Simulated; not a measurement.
# How fast states decay through Ca2AlInI6, part 2 of 3

A new crystal, Ca2AlInI6: structure, gap and complex bands. It is built by putting Al for part of the In in the CaInI3 structure of space group Cmcm, with the volume rescaled by atomic radii. The parent structure comes from the Materials Project.

PBE DFT, plane waves, PAW files (the session's first sound run).

So far. Step 2 (Cell and atoms at rest): The largest force component on a free atom ends at 0.0088 eV/Å.

The structure was built from a prototype and need not be the compound's stable phase.

## 3. Band edges

The energy window and the wavevectors of the next steps follow from the band edges, so these are searched first, off the mesh as well.

Contents of input.yaml:

```yaml
crystal:
  lattice:
    - [2.2801877092, -7.5592774321, 0.0]
    - [2.2801877092, 7.5592774321, 0.0]
    - [0.0, 0.0, 11.6441133752]
  atoms:
    - { symbol: Ca, position: [-0.0016395421, 0.0016395421, -0.0025029744] }
    - { symbol: Ca, position: [-0.0016395421, 0.0016395421, 0.5025029744] }
    - { symbol: In, position: [0.259349804, 0.740650196, 0.25] }
    - { symbol: Al, position: [0.7322242954, 0.2677757046, 0.75] }
    - { symbol: I, position: [0.6376562793, 0.3623437207, 0.0480089318] }
    - { symbol: I, position: [0.3627529627, 0.6372470373, 0.9396919886] }
    - { symbol: I, position: [0.3627529627, 0.6372470373, 0.5603080114] }
    - { symbol: I, position: [0.6376562793, 0.3623437207, 0.4519910682] }
    - { symbol: I, position: [0.9260236698, 0.0739763302, 0.25] }
    - { symbol: I, position: [0.0848628312, 0.9151371688, 0.75] }
kpoints:
  mp_grid: { grid: [6, 6, 2] }
  band_path: { path: [VBM, CBM], npoints: 30 }
scf:
  occupations: { method: fixed }
hamiltonian:
  xc: pbe
output:
  eigenvalues: true
  write_potential: true
  write_density: true
  volumetric_format: npy
```

On the command line:

```console
$ dft run input.yaml --threads 2 --pin off --max-ram 4096MiB --backend cpu --events-out ev --progress --plain --runs-dir out
```

Numbers of over 12 decimals in the logs are rounded to 6 here.

The log of the run:

```text
[...]
Crystal: 10 atoms, lattice volume = 401.409 Å³
Basis set: ecut = 420 eV, 7877 PW (Γ)
Bands: 83, of which v1, the nominal top of the filled ones, is band 69 counted from 1 (68 counted from 0)
Symmetry: 4 space group operations
[...]
k-points: 26 of 72 (time reversal used)
[...]
SCF iter   1: F=—  HF=-54857.002652 eV  |F-HF|=—  |Δ(HF+E_count)|=         —  Δρ=1.26e-3  dr2=2.49e-2  ethr=1.77e-3  ⟨swp⟩=6.4  Hψ=7698  notcnv=0  defer=282
[...]
SCF iter   7: F=-54857.001023 eV  HF=-54857.001023 eV  |F-HF|=2.64e-8  |Δ(HF+E_count)|=   7.31e-7  Δρ=2.67e-6  dr2=4.00e-8  ethr=7.25e-11  ⟨swp⟩=17.5  Hψ=13499  notcnv=0
SCF 1 converged in 7 iterations: F = -54857.001023 eV  dr2 = 4.00e-8
[...]
NSCF: frozen V_eff on 52 k-points
[...]
SCF converged after 7 iterations
Free energy (F): -54857.001023 eV
[...]
Internal energy: -54857.001023 eV  (E = F + TS)
E sigma→0 (E₀):  -54857.001023 eV
Fermi energy:    4.490872 eV
[...]
--- Band table (eV; the first three rows and the last of 26) ---
  k-point 0: bands = [... 65 lower, 3.7080, 3.7663, 3.8639, 4.4909, 7.5452, 7.6316, 7.7165, 7.9079, ... 10 higher]
  k-point 1: bands = [... 65 lower, 3.6861, 3.7003, 4.2308, 4.4460, 7.5810, 7.5817, 7.7437, 7.8237, ... 10 higher]
  k-point 2: bands = [... 65 lower, 3.6440, 3.7646, 4.1101, 4.4313, 7.6971, 7.8001, 7.8223, 7.9485, ... 10 higher]
  k-point 25: bands = [... 65 lower, 3.4984, 3.5387, 4.0474, 4.3600, 7.3780, 7.5082, 7.6872, 7.6930, ... 10 higher]
```

Wall time 6.4 min (2 threads of Arm Neoverse V2, shared host); peak memory 1.3 GiB; 13 min of CPU time.

In the SCF lines HF is the Harris–Foulkes energy and dr2 the Hartree energy of the density residual, in eV; the loop may stop once dr2 is under the threshold and the program's other checks hold. Hψ counts applications of the Hamiltonian.

Numbers from this step:

```
Fermi energy        : 4.491 eV
gap on the k-mesh   : 2.729 eV
gap on path         : 2.729 eV, by band count; negative where bands overlap
direct gap on path  : 2.851 eV
edge places on path : 0, 1.378 1/A along the path
```

Electronic bands along the path, in eV, zero at the Fermi level (highest filled level under fixed occupations); v1 is the highest filled band, c1 the lowest empty one:

```
  point     v4     v3     v2     v1    c1    c2    c3    c4
    VBM  -0.78  -0.72  -0.63   0.00  3.05  3.14  3.23  3.42
halfway  -1.25  -1.02  -0.86  -0.52  3.02  3.21  3.25  3.39
    CBM  -0.92  -0.71  -0.56  -0.12  2.73  3.20  3.20  3.29
```

The searched edges give 2.73 eV, as on the mesh.

## 4. Complex bands

This step: PBE DFT, plane waves, PAW files; complex bands by layer matching along the plane's normal.

The same crystal is laid in a cell whose first two vectors span the (100) plane (indices of the standard conventional cell, whose axes can be ordered otherwise than in the bulk input). At fixed energy and wavevector in the plane the solver finds all kz, real and complex. A few wavevectors are listed, (0, 0) and (0, -0.5) in units of the plane's reciprocal vectors; the slowest state needn't be among them.

Contents of input.yaml:

```yaml
crystal:
  lattice:
    - [4.560375418, 0.0, 0.0]
    - [2.280187709, 7.559277432, 0.0]
    - [0.0, 0.0, 11.644113375]
  atoms:
    - { symbol: Ca, position: [0.0016395421, 0.9967209158, 0.0025029744] }
    - { symbol: Ca, position: [0.0016395421, 0.9967209158, 0.4974970256] }
    - { symbol: In, position: [0.740650196, 0.518699608, 0.75] }
    - { symbol: Al, position: [0.2677757046, 0.4644485908, 0.25] }
    - { symbol: I, position: [0.3623437207, 0.2753125586, 0.9519910682] }
    - { symbol: I, position: [0.6372470373, 0.7255059254, 0.0603080114] }
    - { symbol: I, position: [0.6372470373, 0.7255059254, 0.4396919886] }
    - { symbol: I, position: [0.3623437207, 0.2753125586, 0.5480089318] }
    - { symbol: I, position: [0.0739763302, 0.8520473396, 0.75] }
    - { symbol: I, position: [0.9151371688, 0.1697256624, 0.25] }
kpoints:
  mp_grid: { grid: [6, 6, 2] }
scf:
  occupations: { method: fixed }
hamiltonian:
  xc: pbe
output:
  eigenvalues: true
  transmission:
    leads: [[0, 0]]
    kpoints: [[0.0, 0.0], [0.0, -0.5]]
    e_range: [-1.0, 3.73]
    de: 0.12
```

The log of the run:

```text
[...]
Crystal: 10 atoms, lattice volume = 401.409 Å³
Basis set: ecut = 420 eV, 7877 PW (Γ)
Bands: 83, of which v1, the nominal top of the filled ones, is band 69 counted from 1 (68 counted from 0)
Symmetry: 4 space group operations
[...]
k-points: 26 of 72 (time reversal used)
[...]
SCF iter   1: F=—  HF=-54857.002350 eV  |F-HF|=—  |Δ(HF+E_count)|=         —  Δρ=1.27e-3  dr2=2.50e-2  ethr=1.77e-3  ⟨swp⟩=6.5  Hψ=7692  notcnv=0  defer=288
[...]
SCF iter   7: F=-54857.001009 eV  HF=-54857.001009 eV  |F-HF|=2.69e-8  |Δ(HF+E_count)|=   7.63e-7  Δρ=2.66e-6  dr2=3.97e-8  ethr=7.25e-11  ⟨swp⟩=17.4  Hψ=13380  notcnv=0
SCF 1 converged in 7 iterations: F = -54857.001009 eV  dr2 = 3.97e-8
[...]
transmission: 17 of 34 steps passed
transmission: 34 of 34 steps passed
SCF converged after 7 iterations
Free energy (F): -54857.001009 eV
[...]
Internal energy: -54857.001009 eV  (E = F + TS)
E sigma→0 (E₀):  -54857.001009 eV
Fermi energy:    4.490868 eV
[...]
--- Band table (eV; the first three rows and the last of 26) ---
  k-point 0: bands = [... 65 lower, 3.7080, 3.7663, 3.8639, 4.4909, 7.5452, 7.6316, 7.7165, 7.9079, ... 10 higher]
  k-point 1: bands = [... 65 lower, 3.6861, 3.7003, 4.2308, 4.4460, 7.5810, 7.5816, 7.7437, 7.8237, ... 10 higher]
  k-point 2: bands = [... 65 lower, 3.5917, 3.7831, 4.0525, 4.4433, 7.4615, 7.5767, 7.6856, 7.9311, ... 10 higher]
  k-point 25: bands = [... 65 lower, 3.5763, 3.6300, 3.7086, 3.9922, 7.3112, 7.4821, 7.6857, 7.7634, ... 10 higher]
--- Transmission ---
  basis      : 307 plane waves across, 17 finite elements along
  points     : 2, as listed
  energies   : 40 from -1.000000 to 3.680000 eV about the Fermi level, 0.120000 eV apart; the leads are filled to 1.364616 eV, and channels, transmission and decay are at 1.400000 eV
  crystal 0  : In1I6Ca2Al1, at the sites [0, 0], period 11.6441 Å: whole cells are its period
    offset         : up to 0.0000 Å between an atom of the period and one for which it stands
    channels       : 0.000000e0 a spin
    conductance    : none, the energies end too early or step too widely for 300 K: set another output.transmission.e_range or a lower de, or, where they end at an eighth of basis.ecutwfc, a higher one
    slowest decay  : 0.2538 /Å at (0.0000, -0.5000)
```

The job ended after 2.9 min (2 threads; peak memory 1.5 GiB).

Numbers from this step:

```yaml
level_to_which_the_leads_are_filled: 1.365 eV from the Fermi level
decay_constant_at_the_filling_level_zone_centre: 0.3883 Å⁻¹
decay_constant_at_the_filling_level_slowest_listed_point: 0.2538 Å⁻¹
```

K parallel (0, 0); values up to 1.5 1/Å, a degenerate pair printed once or twice; energies at which all values exceed this have no row. Table of Im kz of the slowest decaying states by energy, zero at the highest filled level on the SCF mesh:

```
energy (eV)  decay 1 (Å⁻¹)  decay 2 (Å⁻¹)  decay 3 (Å⁻¹)  decay 4 (Å⁻¹)
      -1.00         0.0652          0.138          0.258          0.273
      -0.76          0.122          0.355          0.356          0.681
      -0.64         0.0191          0.245          0.410          0.411
      -0.40          0.337          0.468          0.477          0.543
      -0.28          0.375          0.408          0.500          0.520
      -0.04          0.257          0.441          0.533          0.537
       0.08          0.229          0.442          0.542          0.545
       0.32          0.317          0.437          0.542          0.562
       0.44          0.345          0.433          0.538          0.568
       0.68          0.378          0.430          0.525          0.576
       0.92          0.390          0.436          0.506          0.579
       1.04          0.392          0.438          0.496          0.579
       1.28          0.391          0.441          0.475          0.576
       1.40          0.388          0.440          0.464          0.574
       1.64          0.379          0.436          0.442          0.566
       1.76          0.372          0.431          0.433          0.561
       2.00          0.356          0.407          0.422          0.548
       2.24          0.333          0.381          0.405          0.532
       2.36          0.320          0.367          0.394          0.522
       2.60          0.285          0.335          0.365          0.501
       2.72          0.262          0.316          0.328          0.366
       2.96          0.185          0.193          0.264          0.383
       3.08         0.0930          0.222          0.382          0.430
       3.32          0.167          0.258          0.335          0.403
       3.44         0.0572          0.157          0.292          0.302
       3.68         0.0638          0.122          0.226          0.232
```

K parallel (0, -0.5); values up to 1.5 1/Å, a degenerate pair printed once or twice; energies at which all values exceed this have no row. Table of Im kz of the slowest decaying states by energy, zero at the highest filled level on the SCF mesh:

```
energy (eV)  decay 1 (Å⁻¹)  decay 2 (Å⁻¹)  decay 3 (Å⁻¹)  decay 4 (Å⁻¹)
      -1.00         0.0367         0.0930          0.246          0.360
      -0.76          0.229          0.269          0.333          0.371
      -0.64         0.0685          0.176          0.316          0.364
      -0.40          0.102          0.166          0.349          0.508
      -0.28          0.168          0.185          0.339          0.532
      -0.04          0.224          0.276          0.320          0.568
       0.08          0.229          0.294          0.391          0.582
       0.32          0.243          0.314          0.449          0.604
       0.44          0.249          0.313          0.327          0.466
       0.68          0.256          0.318          0.337          0.488
       0.92          0.259          0.321          0.339          0.499
       1.04          0.259          0.321          0.338          0.502
       1.28          0.257          0.318          0.333          0.503
       1.40          0.254          0.316          0.329          0.502
       1.64          0.245          0.308          0.318          0.495
       1.76          0.239          0.302          0.310          0.490
       2.00          0.221          0.288          0.292          0.476
       2.24          0.196          0.268          0.458          0.519
       2.36          0.178          0.251          0.255          0.448
       2.60          0.118          0.208          0.222          0.424
       2.72         0.0345          0.176          0.199          0.396
       2.96         0.0902          0.109          0.306          0.338
       3.08         0.0950          0.224          0.307          0.512
       3.32         0.0610          0.206          0.448          0.568
       3.44         0.0674         0.0944          0.109          0.252
       3.68          0.128          0.145          0.278          0.306
```

At the listed wavevectors the last open channel is at -0.04 eV and the next at +2.84 eV on the grid. At +1.40 eV, the grid energy nearest the filling level (the middle of the gap on the SCF mesh), the slowest state at the listed wavevectors decays with κ = 0.254 Å⁻¹, its amplitude falling by e over 3.9 Å. Through 1 nm of this crystal that state's transmission falls by exp(−2 × 0.254 Å⁻¹ × 10 Å) = 0.0062.

## 5. Band edges at another level

This step: PBEsol DFT, plane waves, PAW files.

The edges again with PBEsol, at the same atoms.

Contents of input.yaml:

```yaml
crystal:
  lattice:
    - [2.2801877092, -7.5592774321, 0.0]
    - [2.2801877092, 7.5592774321, 0.0]
    - [0.0, 0.0, 11.6441133752]
  atoms:
    - { symbol: Ca, position: [-0.0016395421, 0.0016395421, -0.0025029744] }
    - { symbol: Ca, position: [-0.0016395421, 0.0016395421, 0.5025029744] }
    - { symbol: In, position: [0.259349804, 0.740650196, 0.25] }
    - { symbol: Al, position: [0.7322242954, 0.2677757046, 0.75] }
    - { symbol: I, position: [0.6376562793, 0.3623437207, 0.0480089318] }
    - { symbol: I, position: [0.3627529627, 0.6372470373, 0.9396919886] }
    - { symbol: I, position: [0.3627529627, 0.6372470373, 0.5603080114] }
    - { symbol: I, position: [0.6376562793, 0.3623437207, 0.4519910682] }
    - { symbol: I, position: [0.9260236698, 0.0739763302, 0.25] }
    - { symbol: I, position: [0.0848628312, 0.9151371688, 0.75] }
kpoints:
  mp_grid: { grid: [6, 6, 2] }
  band_path: { path: [VBM, CBM], npoints: 30 }
scf:
  occupations: { method: fixed }
hamiltonian:
  xc: pbesol
output:
  eigenvalues: true
```

The log of the run:

```text
[...]
Crystal: 10 atoms, lattice volume = 401.409 Å³
Basis set: ecut = 420 eV, 7877 PW (Γ)
Bands: 83, of which v1, the nominal top of the filled ones, is band 69 counted from 1 (68 counted from 0)
Symmetry: 4 space group operations
[...]
k-points: 26 of 72 (time reversal used)
[...]
SCF iter   1: F=—  HF=-54241.201284 eV  |F-HF|=—  |Δ(HF+E_count)|=         —  Δρ=2.31e-3  dr2=4.16e-2  ethr=1.77e-3  ⟨swp⟩=6.3  Hψ=7663  notcnv=0  defer=282
[...]
SCF iter   7: F=-54241.192808 eV  HF=-54241.192808 eV  |F-HF|=1.45e-8  |Δ(HF+E_count)|=   6.51e-7  Δρ=3.09e-6  dr2=4.81e-8  ethr=7.25e-11  ⟨swp⟩=19.2  Hψ=12730  notcnv=0
SCF 1 converged in 7 iterations: F = -54241.192808 eV  dr2 = 4.81e-8
[...]
SCF converged after 7 iterations
Free energy (F): -54241.192808 eV
[...]
Internal energy: -54241.192808 eV  (E = F + TS)
E sigma→0 (E₀):  -54241.192808 eV
Fermi energy:    4.389843 eV
[...]
--- Band table (eV; the first three rows and the last of 26) ---
  k-point 0: bands = [... 65 lower, 3.5956, 3.6395, 3.7533, 4.3898, 7.3669, 7.4575, 7.5272, 7.7390, ... 10 higher]
  k-point 1: bands = [... 65 lower, 3.5730, 3.5856, 4.1138, 4.3517, 7.3985, 7.4180, 7.5586, 7.6467, ... 10 higher]
  k-point 2: bands = [... 65 lower, 3.5320, 3.6534, 3.9932, 4.3412, 7.5454, 7.6232, 7.6400, 7.7737, ... 10 higher]
  k-point 25: bands = [... 65 lower, 3.3883, 3.4205, 3.9234, 4.2695, 7.1952, 7.3162, 7.4994, 7.5178, ... 10 higher]
```

Run time: 6 min. Hardware: 2 threads; peak memory 1.3 GiB; 12 min of CPU time.

Numbers from this step:

```
free energy        : -54241.1928 eV
Fermi energy       : 4.390 eV
gap on the k-mesh  : 2.624 eV
gap on path        : 2.624 eV, by band count; negative where bands overlap
direct gap on path : 2.738 eV
```

Electronic bands along the path, in eV, zero at the Fermi level (highest filled level under fixed occupations); v1 is the highest filled band, c1 the lowest empty one:

```
  point     v4     v3     v2     v1    c1    c2    c3    c4
    VBM  -0.79  -0.75  -0.64   0.00  2.98  3.07  3.14  3.35
halfway  -1.27  -1.04  -0.88  -0.51  2.93  3.13  3.20  3.33
    CBM  -0.93  -0.72  -0.58  -0.11  2.62  3.13  3.14  3.22
```

The searched edges give 2.62 eV, as on the mesh.

For the gap on path, step 3 gave 2.73 eV; this run, with PBEsol, gives 2.62 eV.

(Continued in part 3 of 3.)

[Logs are printed without paths, hosts, clocks, repeated set-up lines and the standing remarks that a program may print on its own settings, such as how far it seeks lower states.]

[Hosts, paths, dates, database ids (printed as entryN), source tags and the programs' standing remarks are cut or masked in the printed files.]

[New means built here by substitution; the compound itself may be known and measured.]
